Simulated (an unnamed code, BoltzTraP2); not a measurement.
# Band extrema and thermoelectric coefficients of ZnPbO2 (invented, CuAu-ordered zincblende type)

How do electrons and holes move in ZnPbO2 (invented, CuAu-ordered zincblende type)? Find the band edges, their curvature and the transport coefficients against doping.

Calculated with the unnamed code; DFT PBE, scalar-relativistic, plane waves, PAW.

Report form: the programs' logs are mostly left out.

## Step 1: The starting structure

Symmetry: P-4m2, No. 115, tetragonal system. The conventional cell has a = 3.398 Å, b = 3.398 Å, c = 4.805 Å, α = 90.00°, β = 90.00°, γ = 90.00°. Nearest to Zn lie 4 O at 2.08 Å. Pb has 4 O at 2.08 Å nearest. Nearest to O lie 2 Zn at 2.08 Å and 2 Pb at 2.08 Å. Farther neighbours and most contacts between anions are not listed.

## Step 2: A first look on a coarse mesh

A coarse mesh with broad smearing shows cheaply whether there is a gap and how far the cell is from rest. The later settings follow from it.

input.yaml

```yaml
crystal:
  lattice:
    - [3.39793, 0.0, 0.0]
    - [0.0, 3.39793, 0.0]
    - [0.0, 0.0, 4.8054]
  atoms:
    - { symbol: Zn, position: [0.0, 0.0, 0.0] }
    - { symbol: Pb, position: [0.5, 0.5, 0.5] }
    - { symbol: O, position: [0.0, 0.5, 0.25] }
    - { symbol: O, position: [0.5, 0.0, 0.75] }
kpoints:
  mp_grid: { grid: [6, 6, 4] }
hamiltonian:
  xc: pbe
scf:
  occupations: { method: gaussian, width: 0.1 }
output:
  forces: true
  stress: true
  eigenvalues: true
```

Run with:

```sh
$ dft run input.yaml --threads 2 --pin off --max-ram 5120MiB --backend cpu --events-out ev --progress --plain --runs-dir out
```

Elapsed: 1.1 s, on 2 threads of Intel Xeon 6975P-C (Granite Rapids), shared host; peak memory 0.43 GiB.

Numbers from this step:

```yaml
free_energy: -16357.3857 eV
energy_at_zero_smearing: -16357.3827 eV
smearing_term_ts: 0.005853 eV
pressure: 32.76 GPa
energy_per_atom: -4089.3457 eV
volume_per_atom: 13.87 Å³
gap_on_the_ground_state_mesh: 0 eV
```

Force by atom:

```
atom  x (eV/Å)  y (eV/Å)  z (eV/Å)  size
 Zn1      0.00      0.00      0.00  0.00
 Pb2      0.00      0.00      0.00  0.00
  O3      0.00      0.00     -4.38  4.38
  O4      0.00      0.00      4.38  4.38
```

The cell starts compressed (32.8 GPa), and the mesh shows no gap.

## Step 3: Rough relaxation

The start is far from rest, so a rough relaxation on the coarse mesh comes first.

Changes to input.yaml since step 2:

```diff
@@ -20 +20,6 @@
   eigenvalues: true
+relax:
+  adjacent_minimum: "off"
+  f_tol: 0.05
+  max_steps: 80
+  cell: { stress_tol: 0.5 }
```

Run time: 12 s. Hardware: 2 threads; peak memory 0.46 GiB; 22 s of CPU time.

The steps of the relaxation:

```
step  energy less that of the first step (eV)  largest force component (eV/Å)  pressure (GPa)  volume (Å³)
   1                                   0.0000                          4.3775           32.76        55.48
   2                                  -1.8654                          1.8229            6.02        63.48
   3                                  -2.1503                          0.3927           -1.33        66.46
   4                                  -2.1745                          0.0027            0.08        65.32
   5                                  -2.1764                          0.0196            0.19        65.28
  6*                                  -2.2422                          0.0158            1.58        65.28
   7                                  -2.2442                          0.0295           -0.09        66.45
  8*                                  -2.2479                          0.0292           -0.07        66.45
```

Relaxation steps marked * repeat the geometry before them on a plane-wave basis chosen anew for their cell, so energy and pressure can jump there.

The run keeps the 8 symmetry operations that it works with, so distortions that break them were not tested.

```
conventional cell, symmetrised  before  after   change
                         a (Å)   3.398  3.597   +5.8 %
                         b (Å)   3.398  3.597   +5.8 %
                         c (Å)   4.805  5.137   +6.9 %
              volume (Å³/atom)   13.87  16.61  +19.8 %
```

The atoms that moved most (Å, as changes of fractional coordinates times the final cell):

```
atom     dx     dy      dz  length
  O4  0.000  0.000   0.323   0.323
  O3  0.000  0.000  -0.323   0.323
```

Final coordinates:

```cif
data_structure
_symmetry_space_group_name_H-M 'P 1'
_symmetry_Int_Tables_number 1
_cell_length_a 3.5967
_cell_length_b 3.5967
_cell_length_c 5.1369
_cell_angle_alpha 90.000
_cell_angle_beta 90.000
_cell_angle_gamma 90.000
_cell_volume 66.45
loop_
_atom_site_label
_atom_site_type_symbol
_atom_site_fract_x
_atom_site_fract_y
_atom_site_fract_z
_atom_site_occupancy
Zn1 Zn 0.00000 0.00000 0.00000 1
Pb2 Pb 0.50000 0.50000 0.50000 1
O3 O 0.00000 0.50000 0.18713 1
O4 O 0.50000 0.00000 0.81287 1
```

A gap read on the k-mesh alone can miss the band edges.

This step gave:

| Property | Result |
| --- | --- |
| free energy | -16359.6335 eV |
| pressure | -0.07176 GPa |
| energy per atom | -4089.9084 eV |
| volume per atom | 16.61 Å³ |
| VBM k | -0.5, -0.5, -0.5 |
| CBM k | 0, 0, -0.5 |
| gap on the ground-state mesh | 0.5609 eV |
| direct gap on the ground-state mesh | 0.9718 eV |

The relaxation ends with a largest force component of 0.029 eV/Å and a pressure of -0.07 GPa.

## Step 4: Relaxation

Band edges move by tens of meV for each per cent of volume, so cell and ions are relaxed before anything is read from the bands.

input.yaml

```yaml
crystal:
  lattice:
    - [3.596705201, 0.0, 0.0]
    - [0.0, 3.596705201, 0.0]
    - [0.0, 0.0, 5.1369141447]
  atoms:
    - { symbol: Zn, position: [0.0, 0.0, 0.0] }
    - { symbol: Pb, position: [0.5, 0.5, 0.5] }
    - { symbol: O, position: [0.0, 0.5, 0.1871346555] }
    - { symbol: O, position: [0.5, 0.0, 0.8128653445] }
kpoints:
  mp_grid: { grid: [10, 10, 8] }
hamiltonian:
  xc: pbe
scf:
  occupations: { method: gaussian, width: 0.02 }
output:
  forces: true
  stress: true
  eigenvalues: true
relax:
  adjacent_minimum: "off"
  f_tol: 0.005
  max_steps: 80
  cell: { stress_tol: 0.05 }
```

Elapsed: 32 s, on 2 threads; peak memory 0.55 GiB; 63 s of CPU time.

Little changed from the start: no atom moved by 0.005 Å and no cell edge by 0.1 %.

Numbers from this step:

```yaml
free_energy: -16359.6352 eV
pressure: 0.01033 GPa
energy_per_atom: -4089.9088 eV
volume_per_atom: 16.60 Å³
gap_on_the_ground_state_mesh: 0.5515 eV
direct_gap_on_the_ground_state_mesh: 0.9726 eV
```

## Step 5: Tighter thresholds

The runs that follow take small differences, which need a base closer to rest than an ordinary relaxation gives.

input.yaml, the sections that differ from step 4:

```yaml
crystal:
  lattice:
    - [3.5959369536, 0.0, 0.0]
    - [0.0, 3.5959369536, 0.0]
    - [0.0, 0.0, 5.1350713072]
  atoms:
    - { symbol: Zn, position: [0.0, 0.0, 0.0] }
    - { symbol: Pb, position: [0.5, 0.5, 0.5] }
    - { symbol: O, position: [0.0, 0.5, 0.1876303451] }
    - { symbol: O, position: [0.5, 0.0, 0.8123696549] }
scf:
  occupations: { method: fixed }
relax:
  adjacent_minimum: "off"
  f_tol: 0.001
  max_steps: 60
  cell: { stress_tol: 0.01 }
# kpoints, hamiltonian, output: as in step 4
```

It took 39 s on 2 threads; peak memory 0.55 GiB; 77 s of CPU time.

Little changed from the start: no atom moved by 0.005 Å and no cell edge by 0.1 %.

This step gave:

* pressure: -0.001399 GPa
* gap on the ground-state mesh: 0.5507 eV
* direct gap on the ground-state mesh: 0.9724 eV

## Step 6: Bands over the whole zone

A mesh of 16×16×12 points at fixed density shows where the extrema lie and feeds the interpolation.

input.yaml

```yaml
crystal:
  lattice:
    - [3.5960496626, 0.0, 0.0]
    - [0.0, 3.5960496626, 0.0]
    - [0.0, 0.0, 5.1355589711]
  atoms:
    - { symbol: Zn, position: [0.0, 0.0, 0.0] }
    - { symbol: Pb, position: [0.5, 0.5, 0.5] }
    - { symbol: O, position: [0.0, 0.5, 0.1876840377] }
    - { symbol: O, position: [0.5, 0.0, 0.8123159623] }
kpoints:
  mp_grid: { grid: [10, 10, 8] }
  band_path:
    path:
      - [[0.0, 0.0, 0.0], [0.0, 0.5, 0.0], [0.5, 0.5, 0.0], [0.0, 0.0, 0.0], [0.0, 0.0, 0.5], [0.0, 0.5, 0.5], [0.5, 0.5, 0.5], [0.0, 0.0, 0.5]]
      - [[0.0, 0.5, 0.0], [0.0, 0.5, 0.5]]
      - [[0.5, 0.5, 0.0], [0.5, 0.5, 0.5]]
    npoints: 8
hamiltonian:
  xc: pbe
scf:
  occupations: { method: gaussian, width: 0.01 }
  n_extra_bands: 10
output:
  eigenvalues: true
  boltztrap: { nscf_kmesh: [16, 16, 12] }
checkpoint:
  read: start.run
  write: ck
  compress: false
  write_wavefunctions: false
  write_every: 100000
```

Run time: 17 s. Hardware: 2 threads; peak memory 0.57 GiB.

Numbers from this step:

| Item | Value |
| --- | --- |
| gap on the ground-state mesh | 0.5508 eV |

Electronic bands along the path, in eV, zero at the Fermi level of the run; v1 is the highest filled band, c1 the lowest empty one:

```
    point     v4     v3     v2     v1    c1    c2    c3    c4
        Γ  -3.30  -2.38  -1.99  -1.99  1.98  3.23  5.58  5.58
  halfway  -3.35  -2.61  -2.14  -1.39  2.04  2.93  5.02  6.01
        X  -3.49  -2.70  -2.57  -0.80  1.20  4.30  4.38  6.50
  halfway  -3.71  -3.21  -3.13  -0.74  0.99  2.69  5.62  5.74
        M  -3.88  -3.63  -3.15  -0.74  0.77  0.77  5.61  6.69
  halfway  -3.90  -2.88  -2.57  -1.03  2.09  2.55  5.04  5.55
        Γ  -3.30  -2.38  -1.99  -1.99  1.98  3.23  5.58  5.58
  halfway  -3.55  -2.18  -2.18  -1.68  1.28  3.81  5.54  5.54
        Z  -3.30  -2.44  -2.44  -0.70  0.28  4.69  5.50  5.50
  halfway  -3.05  -2.85  -2.44  -1.03  1.41  2.50  5.76  5.81
        R  -2.69  -2.55  -2.40  -2.01  0.65  4.09  4.16  6.20
  halfway  -3.76  -3.30  -2.58  -0.93  1.53  3.31  4.66  5.50
        A  -4.34  -3.84  -3.35  -0.28  2.16  2.16  5.39  6.51
  halfway  -3.69  -2.93  -2.46  -0.99  2.79  2.83  3.13  6.37
        Z  -3.30  -2.44  -2.44  -0.70  0.28  4.69  5.50  5.50
jump to X  -3.49  -2.70  -2.57  -0.80  1.20  4.30  4.38  6.50
  halfway  -2.91  -2.70  -2.56  -1.27  0.96  4.17  4.22  6.35
        R  -2.69  -2.55  -2.40  -2.01  0.65  4.09  4.16  6.20
jump to M  -3.88  -3.63  -3.15  -0.74  0.77  0.77  5.61  6.69
  halfway  -4.12  -3.76  -3.25  -0.49  1.41  1.41  5.49  6.62
        A  -4.34  -3.84  -3.35  -0.28  2.16  2.16  5.39  6.51
```

On this path the gap is indirect, 0.55 eV, with the valence top at A and the conduction bottom at Z. The least direct gap is 0.97 eV.

## Step 7: Effective masses

The curvature is taken from levels at small steps around each extremum, in 13 directions and at two step lengths.

input.yaml, the sections that differ from step 6:

```yaml
kpoints:
  mp_grid: { grid: [10, 10, 8] }
output:
  eigenvalues: true
  eigenstates:
    kpoints:
      - [0.0, 0.0, -0.5]
      - [0.004578633, 0.0, -0.5]
      - [0.0, 0.004578633, -0.5]
      - [0.0, 0.0, -0.493461203]
      - [0.003237582, 0.003237582, -0.5]
      - [0.003237582, -0.003237582, -0.5]
      - [0.003237582, 0.0, -0.495376372]
      - [0.003237582, 0.0, -0.504623628]
      [... 257 more points cut here ...]
# crystal, hamiltonian, scf, checkpoint: as in step 6
```

The job ended after 13 s (2 threads; peak memory 0.55 GiB; 25 s of CPU time).

This step gave:

* gap: 0.5508 eV
* least direct gap at the extrema: 0.9724 eV

Principal masses from central differences at 0.008 and 0.03 1/Å; none where several bands meet, where no mass tensor could be fitted or where the gap at the point is too small for a parabola. Band extrema:

```
      band  point    k1    k2    k3  valleys in the zone  degeneracy  E - E_VBM (eV)  direct gap there (eV)  m1 (m_e)  m2 (m_e)  m3 (m_e)  DOS mass of one valley (m_e)  conductivity mass (m_e)  non-parabolicity (1/eV)
conduction      Z     0     0  -0.5                    1           1          0.5508                 0.9724     0.153     0.354     0.354                         0.268                    0.246                        -
conduction      R     0  -0.5  -0.5                    2           1          0.9257                  2.658     0.529     0.583     0.858                         0.642                    0.629                        -
conduction      M  -0.5  -0.5     0                    1           2           1.046                  1.509         -         -         -                             -                        -                        -
   valence      A  -0.5  -0.5  -0.5                    1           1               0                  2.436     0.914     0.914      1.48                          1.07                     1.05                        -
   valence      Z     0     0  -0.5                    1           1         -0.4217                 0.9724     0.155      3.08      3.08                          1.14                    0.422                        -
```

Cartesian directions of the cell. Directional masses, by row:

```
      band  point  branch from the edge  offset from the edge (eV)  m along 100 (m_e)  m along 010 (m_e)  m along 001 (m_e)  m along 110 (m_e)  m along 101 (m_e)  m along 011 (m_e)  m along 111 (m_e)
conduction      Z                     1                          0              0.354              0.354              0.153              0.354              0.214              0.214              0.246
conduction      R                     1                          0              0.523               0.57              0.829              0.554              0.654              0.702              0.637
conduction      M                     1                          0               2.76               2.76               0.47              0.793              0.806              0.806              0.647
conduction      M                     2                          0              0.317              0.317               0.47              0.442              0.385              0.385              0.457
   valence      A                     1                          0              0.917              0.917               1.48              0.911               1.13               1.13               1.05
   valence      Z                     1                          0               3.24               3.24              0.156               3.25              0.295              0.295              0.418
```

Band alignment, in eV, zero at the valence-band maximum:

```
              energy (eV)
conduction Z         0.55
conduction R         0.93
conduction M         1.05
conduction M         1.05
   valence A         0.00
   valence Z        -0.42
```

The refined gap is 0.551 eV, within a few meV of the value on the ground-state mesh. Spin–orbit coupling is left out, and with these heavy atoms it can move the edges and change the masses.

[end of part 1 of 3]

[Launcher and loader lines and one remark on files are left out of these logs.]

[Logs are printed without paths, hosts, clocks, repeated set-up lines and the standing remarks that a program may print on its own settings, such as how far it seeks lower states.]

[Hosts, paths, dates, database ids (printed as entryN), source tags and the programs' standing remarks are cut or masked in the printed files.]
